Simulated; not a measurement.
## TiTe2 monolayer (2H): energy less the reference against strain, fitted and tested on a withheld row

System: TiTe2 monolayer (2H), 1 Ti and 2 Te in the cell.

Method: DFT PBE, scalar-relativistic, plane waves, PAW; PAW set soft_1. Settings shared by all rows: cutoff 420 eV, 12×12×1 k-mesh, Gaussian occupations, smearing width 0.01 eV. The width is clamped, so the contraction across the strain that a free sheet shows is left out. At strain (%) -3 and -2 the gap on the mesh is under 0.05 eV, where mesh and smearing no longer suit, so these members are left out. Spin-orbit coupling is left out, which can matter for the heavy elements here. The starting cell was built on a prototype and not taken from a measurement. Only the zone centre was solved, so an instability at another wavevector cannot show here.

Energies are extrapolated to zero smearing, and E0 is that at rest; members with a gap under 0.05 eV are left out; the cell is clamped and the atoms are relaxed; all runs use 12×12×1 k points and Gaussian smearing of 0.01 eV.

Results; the value marked ? is withheld:

```tsv
strain (%)	energy less the reference (meV/atom)
-1	0.71
0	0.00
1	?
2	2.76
3	6.14
4	10.79
5	16.64
```

Q: Fit the rows given and predict the energy less the reference at strain = 1 %.

**Law.** Counted from rest, the energy starts with the square of the strain, and a cubic term holds the first anharmonic part. In symbols, E = c2 x² + c3 x³, x in %, with energy less the reference in meV/atom.

**Fit.** Least squares on 5 rows gives c2 = 0.70735 and c3 = -0.0083296.

```tsv
strain (%)	computed	fit	computed − fit
-1	0.71	0.716	-0.006
2	2.76	2.763	-0.003
3	6.14	6.141	-0.001
4	10.79	10.785	0.005
5	16.64	16.643	-0.003
```

The cubic term is negative, so stretching costs less than compression of the same size.

**Prediction.** At strain = 1 % the law predicts 0.699 meV/atom. The computed value is 0.70 meV/atom, within one unit of its last digit of the prediction. The row lies between fitted rows, so this is an interpolation. The miss is of the size of the rounding of the printed values.

Wall times in the study that this comes from, which may hold more runs than are used here (PBE, TiTe2, 3 atoms, k-mesh 12×12×1, cutoff 420 eV), all on 4 threads of Arm Neoverse V1, shared host:

| run | runs | wall time |
| --- | --- | --- |
| cell relaxation | 2 | 21 to 38 s each |
| DFPT phonons | 7 | 93 s to 2.4 min each |
| relaxation of atoms | 6 | 50 to 53 s each |

[Logs are printed without paths, hosts, clocks, repeated set-up lines and the standing remarks that a program may print on its own settings, such as how far it seeks lower states.]

[Hosts, paths, dates, database ids (printed as entryN), source tags and the programs' standing remarks are cut or masked in the printed files.]
